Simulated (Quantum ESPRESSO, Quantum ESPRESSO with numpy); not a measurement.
# NaMgBr3 (invented, perovskite type): band edges, effective masses and transport, part 6 of 6

Wanted: the gap, valleys, effective masses and constant-relaxation-time transport of NaMgBr3 (invented, perovskite type).

Quantum ESPRESSO 7.5; DFT PBE, scalar-relativistic, plane waves, GBRV ultrasoft pseudopotentials.

So far. Step 6 (Bands along a path): On this path the gap is indirect, 2.74 eV, with the valence top at R and the conduction bottom at Γ. The least direct gap is 3.27 eV. Step 7 (Curvature at the band edges): The refined gap is 2.744 eV, within a few meV of the value on the ground-state mesh. The valence top is threefold here, which spin–orbit coupling would split.

### Step 8. Transport from the interpolated bands (continued)

Rigid bands, constant relaxation time; rows that the mesh does not resolve are left out; x, y and z agree. Transport, by row, the first 40 of 48 rows:

| T (K) | doping (cm^-3, + holes) | mu - E_VBM (eV) | S x (uV/K) | sigma/tau x (1/(Ω m s)) | kappa_e/tau x (W/(m K s)) | S² sigma/tau x (W/(m K² s)) | R_H, B along z (cm³/C) | Lorenz number (1e-8 V²/K²) | conductivity mass (m_e) | minority/majority carriers | mean S with tau ~ 1/DOS (uV/K) |
| --- | --- | --- | --- | --- | --- | --- | --- | --- | --- | --- | --- |
| 300 | -1.00e21 | 3.551 | -18.6 | 6.12e19 | 4.46e14 | 2.11e10 | -0.00623 | 2.43 | 0.461 | 9.00e-61 | -6.9 |
| 300 | -3.00e20 | 3.24 | -27.9 | 2.22e19 | 1.66e14 | 1.73e10 | -0.0208 | 2.5 | 0.381 | 5.00e-55 | 12.2 |
| 300 | -1.00e20 | 3.012 | -39.2 | 8.68e18 | 6.18e13 | 1.33e10 | -0.0625 | 2.37 | 0.325 | 1.00e-50 | -16.9 |
| 300 | -3.00e19 | 2.868 | -81.1 | 2.88e18 | 1.91e13 | 1.89e10 | -0.208 | 2.21 | 0.294 | 9.20e-48 | -54.3 |
| 300 | -1.00e19 | 2.797 | -143.9 | 1.00e18 | 6.10e12 | 2.08e10 | -0.624 | 2.02 | 0.281 | 4.30e-46 | -103.9 |
| 300 | -3.00e18 | 2.749 | -232.8 | 3.06e17 | 1.77e12 | 1.66e10 | -2.09 | 1.92 | 0.276 | 9.10e-45 | -187 |
| 300 | -1.00e18 | 2.715 | -322.4 | 1.03e17 | 5.80e11 | 1.07e10 | -6.26 | 1.88 | 0.274 | 1.00e-43 | -275.3 |
| 300 | -1.00e17 | 2.653 | -518.5 | 1.03e16 | 5.76e10 | 2.77e9 | -62.6 | 1.86 | 0.273 | 1.10e-41 | -470.7 |
| 300 | 1.00e17 | 0.215 | 902.9 | 1.90e15 | 8.41e9 | 1.55e9 | 51.3 | 1.47 | 1.48 | 1.10e-41 | 888.3 |
| 300 | 1.00e18 | 0.1555 | 704.5 | 1.90e16 | 8.41e10 | 9.45e9 | 5.13 | 1.47 | 1.48 | 1.10e-43 | 689.9 |
| 300 | 3.00e18 | 0.127 | 609.8 | 5.71e16 | 2.52e11 | 2.12e10 | 1.71 | 1.47 | 1.48 | 1.20e-44 | 595.3 |
| 300 | 1.00e19 | 0.0957 | 506.1 | 1.90e17 | 8.42e11 | 4.87e10 | 0.513 | 1.48 | 1.48 | 1.10e-45 | 491.6 |
| 300 | 3.00e19 | 0.0668 | 411.5 | 5.70e17 | 2.54e12 | 9.66e10 | 0.171 | 1.48 | 1.48 | 1.20e-46 | 397.3 |
| 300 | 1.00e20 | 0.0338 | 308.1 | 1.89e18 | 8.57e12 | 1.80e11 | 0.0512 | 1.51 | 1.49 | 1.00e-47 | 294.7 |
| 300 | 3.00e20 | 1.00e-4 | 214.7 | 5.62e18 | 2.66e13 | 2.59e11 | 0.0171 | 1.58 | 1.5 | 9.00e-49 | 203.1 |
| 300 | 1.00e21 | -0.051 | 117.8 | 1.80e19 | 9.75e13 | 2.49e11 | 0.00513 | 1.81 | 1.57 | 3.80e-50 | 109.9 |
| 600 | -1.00e21 | 3.546 | -36.4 | 6.09e19 | 8.74e14 | 8.05e10 | -0.00624 | 2.39 | 0.463 | 1.60e-30 | -13.9 |
| 600 | -3.00e20 | 3.226 | -54.9 | 2.20e19 | 3.32e14 | 6.63e10 | -0.0209 | 2.52 | 0.384 | 2.50e-27 | 3.2 |
| 600 | -1.00e20 | 3.002 | -78.9 | 8.52e18 | 1.17e14 | 5.31e10 | -0.0627 | 2.29 | 0.331 | 5.90e-25 | -37.7 |
| 600 | -3.00e19 | 2.848 | -144 | 2.78e18 | 3.41e13 | 5.78e10 | -0.209 | 2.04 | 0.304 | 3.80e-23 | -101.1 |
| 600 | -1.00e19 | 2.76 | -223.8 | 9.58e17 | 1.11e13 | 4.80e10 | -0.627 | 1.92 | 0.294 | 6.20e-22 | -176 |
| 600 | -3.00e18 | 2.687 | -321.7 | 2.91e17 | 3.27e12 | 3.01e10 | -2.09 | 1.87 | 0.29 | 8.60e-21 | -271.3 |
| 600 | -1.00e18 | 2.626 | -414.6 | 9.74e16 | 1.08e12 | 1.67e10 | -6.27 | 1.86 | 0.289 | 8.30e-20 | -363.4 |
| 600 | -1.00e17 | 2.506 | -612.2 | 9.75e15 | 1.08e11 | 3.66e9 | -62.7 | 1.85 | 0.289 | 8.60e-18 | -560.7 |
| 600 | 1.00e17 | 0.4738 | 967.2 | 1.76e15 | 1.52e10 | 1.65e9 | 50.4 | 1.44 | 1.6 | 8.60e-18 | 954.3 |
| 600 | 1.00e18 | 0.3547 | 768.7 | 1.76e16 | 1.52e11 | 1.04e10 | 5.04 | 1.44 | 1.6 | 8.60e-20 | 755.8 |
| 600 | 3.00e18 | 0.2978 | 674.1 | 5.28e16 | 4.56e11 | 2.40e10 | 1.68 | 1.44 | 1.6 | 9.50e-21 | 661.2 |
| 600 | 1.00e19 | 0.2354 | 570.3 | 1.76e17 | 1.52e12 | 5.72e10 | 0.504 | 1.44 | 1.6 | 8.50e-22 | 557.5 |
| 600 | 3.00e19 | 0.1782 | 475.7 | 5.27e17 | 4.57e12 | 1.19e11 | 0.168 | 1.45 | 1.6 | 9.40e-23 | 462.9 |
| 600 | 1.00e20 | 0.1143 | 372.1 | 1.75e18 | 1.53e13 | 2.43e11 | 0.0504 | 1.46 | 1.61 | 8.20e-24 | 359.4 |
| 600 | 3.00e20 | 0.0527 | 278 | 5.22e18 | 4.67e13 | 4.03e11 | 0.0167 | 1.49 | 1.62 | 8.30e-25 | 265.5 |
| 600 | 1.00e21 | -0.0268 | 176.7 | 1.70e19 | 1.64e14 | 5.30e11 | 0.00496 | 1.61 | 1.66 | 5.40e-26 | 164.4 |
| 900 | -1.00e21 | 3.538 | -53.8 | 6.04e19 | 1.28e15 | 1.75e11 | -0.00626 | 2.35 | 0.467 | 2.40e-20 | -18.2 |
| 900 | -3.00e20 | 3.206 | -81.9 | 2.17e19 | 4.86e14 | 1.45e11 | -0.021 | 2.49 | 0.39 | 5.70e-18 | -10.1 |
| 900 | -1.00e20 | 2.981 | -118 | 8.28e18 | 1.71e14 | 1.15e11 | -0.063 | 2.3 | 0.34 | 3.10e-16 | -58.8 |
| 900 | -3.00e19 | 2.815 | -193.1 | 2.67e18 | 4.97e13 | 9.96e10 | -0.21 | 2.07 | 0.317 | 9.00e-15 | -137.4 |
| 900 | -1.00e19 | 2.705 | -278.3 | 9.13e17 | 1.62e13 | 7.07e10 | -0.63 | 1.98 | 0.309 | 1.10e-13 | -221.6 |
| 900 | -3.00e18 | 2.603 | -378.5 | 2.76e17 | 4.83e12 | 3.96e10 | -2.1 | 1.94 | 0.306 | 1.40e-12 | -321 |
| 900 | -1.00e18 | 2.515 | -472.1 | 9.24e16 | 1.61e12 | 2.06e10 | -6.3 | 1.93 | 0.305 | 1.30e-11 | -414.4 |
| 900 | -1.00e17 | 2.335 | -670.1 | 9.25e15 | 1.60e11 | 4.15e9 | -63 | 1.93 | 0.305 | 1.30e-9 | -612.3 |

Mean of the diagonal. The Seebeck coefficient by p-type doping:

| p-type doping (cm^-3) | 300 K (μV/K) | 600 K (μV/K) | 900 K (μV/K) |
| --- | --- | --- | --- |
| 1.0e17 | 903 | 967 | 1005 |
| 1.0e18 | 704 | 769 | 807 |
| 3.0e18 | 610 | 674 | 712 |
| 1.0e19 | 506 | 570 | 608 |
| 3.0e19 | 412 | 476 | 514 |
| 1.0e20 | 308 | 372 | 410 |
| 3.0e20 | 215 | 278 | 316 |
| 1.0e21 | 118 | 177 | 214 |

The density of states has structure finer than the step of the table below, so its rows give means over 0.1 eV, whole bins alone (the curve runs from -1.5 to 4.24 eV). Peaks (eV: height): -1.22: 11.8, -0.54: 12.7.

Table of density of states by energy, zero at the valence-band maximum; means over each step:

| energy (eV) | density of states (states/eV/cell) |
| --- | --- |
| -1.4 | 4.85 |
| -1.3 | 6.04 |
| -1.2 | 9.07 |
| -1.1 | 5.80 |
| -1.0 | 5.31 |
| -0.9 | 5.55 |
| -0.8 | 7.81 |
| -0.7 | 8.80 |
| -0.6 | 10.1 |
| -0.5 | 9.29 |
| -0.4 | 5.43 |
| -0.3 | 4.28 |
| -0.2 | 3.68 |
| -0.1 | 3.34 |
| 0.0 | 1.29 |
| 0.1 | 0 |
| 0.2 | 0 |
| 0.3 | 0 |
| 0.4 | 0 |
| 0.5 | 0 |
| 0.6 | 0 |
| 0.7 | 0 |
| 0.8 | 0 |
| 0.9 | 0 |
| 1.0 | 0 |
| 1.1 | 0 |
| 1.2 | 0 |
| 1.3 | 0 |
| 1.4 | 0 |
| 1.5 | 0 |
| 1.6 | 0 |
| 1.7 | 0 |
| 1.8 | 0 |
| 1.9 | 0 |
| 2.0 | 0 |
| 2.1 | 0 |
| 2.2 | 0 |
| 2.3 | 0 |
| 2.4 | 0 |
| 2.5 | 0 |
| 2.6 | 0 |
| 2.7 | 0.00140 |
| 2.8 | 0.0328 |
| 2.9 | 0.0618 |
| 3.0 | 0.0880 |
| 3.1 | 0.115 |
| 3.2 | 0.160 |
| 3.3 | 0.271 |
| 3.4 | 0.344 |
| 3.5 | 0.414 |
| 3.6 | 0.475 |
| 3.7 | 0.548 |
| 3.8 | 0.613 |
| 3.9 | 0.744 |
| 4.0 | 0.944 |
| 4.1 | 1.11 |

Settings: bands on 10×10×10 points, 416 star functions (5 a point), sums on 70×70×70; no shift of the gap.

The thermal density-of-states mass of electrons, 0.26 mₑ, agrees with 0.26 mₑ from the curvature and the valley count.

### Step 9. Results

| Item | Value |
| --- | --- |
| gap | 2.744 eV, indirect |
| valence-band maximum | R |
| conduction-band minimum | Γ |
| electron masses (mₑ) | 0.264, 0.264, 0.264 |
| hole masses along [100], from the top branch down (mₑ) | 45.3, 0.723, 0.723 |
| hole masses along [111], from the top branch down (mₑ) | 1.74, 0.903, 0.903 |
| Seebeck coefficient at 300 K, n-type 1e19 cm⁻³ (x, y, z) | -144, -144, -144 µV/K |
| Seebeck coefficient at 300 K, p-type 1e19 cm⁻³ (x, y, z) | 506, 506, 506 µV/K |

What this shows: NaMgBr3 (invented, perovskite type) has an indirect gap of 2.74 eV at this level, from R to Γ, with conductivity masses of 0.26 mₑ (from the curvature) for electrons and 1.5 mₑ (thermal average) for holes. The conduction valley is nearly isotropic. The valence top is 3-fold degenerate, so holes have several branches whose masses depend on direction. Spin–orbit coupling, left out here, would split a branch off, which lowers the hole density of states and the p-type Seebeck coefficient. At 1e20 cm⁻³ and 300 K the power factor over τ is larger for holes, by a factor of 14; equal relaxation times are assumed, which favours heavy bands. Between 1e17 and 1e18 cm⁻³ the Seebeck coefficient of holes falls by 198 µV/K, the (k/e) ln 10 = 198 µV/K a decade of a non-degenerate gas. At 300 K and 1e18 cm⁻³ the holes give a Lorenz number of 1.47e-8 V²/K², against 1.86e-8 for one parabolic band: bands that are flat along one direction or narrow against kT pull it down (1.49e-8 in two dimensions). Semilocal functionals usually give gaps that are too small, and light masses that are too light along with them. Spin–orbit coupling is left out, which can shift and split bands of the heavier elements. The structure was built on a prototype and is not known to exist; its stability against other structures was not tested. A zone-centre mode is imaginary: this structure is unstable and would distort.

Measured cost of this study's runs, whether or not they are used above (Quantum ESPRESSO's pw.x, PBE, NaMgBr3, 5 atoms, cutoff 45 Ry), all on 4 MPI ranks of Arm Neoverse V1, shared host:

| run | k-mesh | dense mesh | runs | wall time |
| --- | --- | --- | --- | --- |
| SCF | 4×4×4 | – | 2 | 12 to 15 s each |
| cell relaxation | 4×4×4 | – | 1 | 74 s |
| states at fixed density | 10×10×10 | 10×10×10 | 1 | 30 s |
| bands at fixed density | – | – | 2 | 27 s to 1.7 min each |

Each time is that of one step. Some steps read the files of earlier runs, which need not all be listed here.

[Hosts, paths, dates, database ids (printed as entryN), source tags and the programs' standing remarks are cut or masked in the printed files.]
